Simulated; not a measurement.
Records of electronic-structure calculations.

```xyz
3
Lattice="3.504 0.000 0.000 -1.752 3.035 0.000 0.000 0.000 21.634" Properties=species:S:1:pos:R:3 subject="2H-MoTe2 monolayer in a perpendicular field" method="plane-wave DFT, PBE-D3(BJ), built-in PAW (set soft_1); PAW set soft_1 (and 1 further level or step)" program="unnamed code" settings_of_one_run="cutoff 420 eV, 18×18×1 k-mesh, smearing width 0.02585 eV, 1 layers, stack 2H-MoTe2 monolayer, PAW set soft 1" cost="4 runs, 2.5 min in all on 2 threads of Arm Neoverse V1, shared host (the runs of this entry)" notes="The program’s warnings: xc potential rough in thin density. Semilocal functionals give gaps that are too small, and excitons are not included. Spin-orbit coupling is left out, which matters for the bands of elements this heavy." gap_without_field="1.19 eV" ionisation_energy_upper_face="4.82 eV" electron_affinity_upper_face="3.64 eV" equivalent_conductor_thickness_atoms_held="6.33 Å"
Te    0.000    2.023    9.000
Mo    0.000    0.000   10.817
Te    0.000    2.023   12.634
```

[Logs are printed without paths, hosts, clocks, repeated set-up lines and the standing remarks that a program may print on its own settings, such as how far it seeks lower states.]

[Hosts, paths, dates, database ids (printed as entryN), source tags and the programs' standing remarks are cut or masked in the printed files.]

[Maps of the electrostatic potential energy from the program leave out the sawtooth potential of an applied field or a dipole correction, so their vacuum need not be flat; planar profiles and work functions include it.]
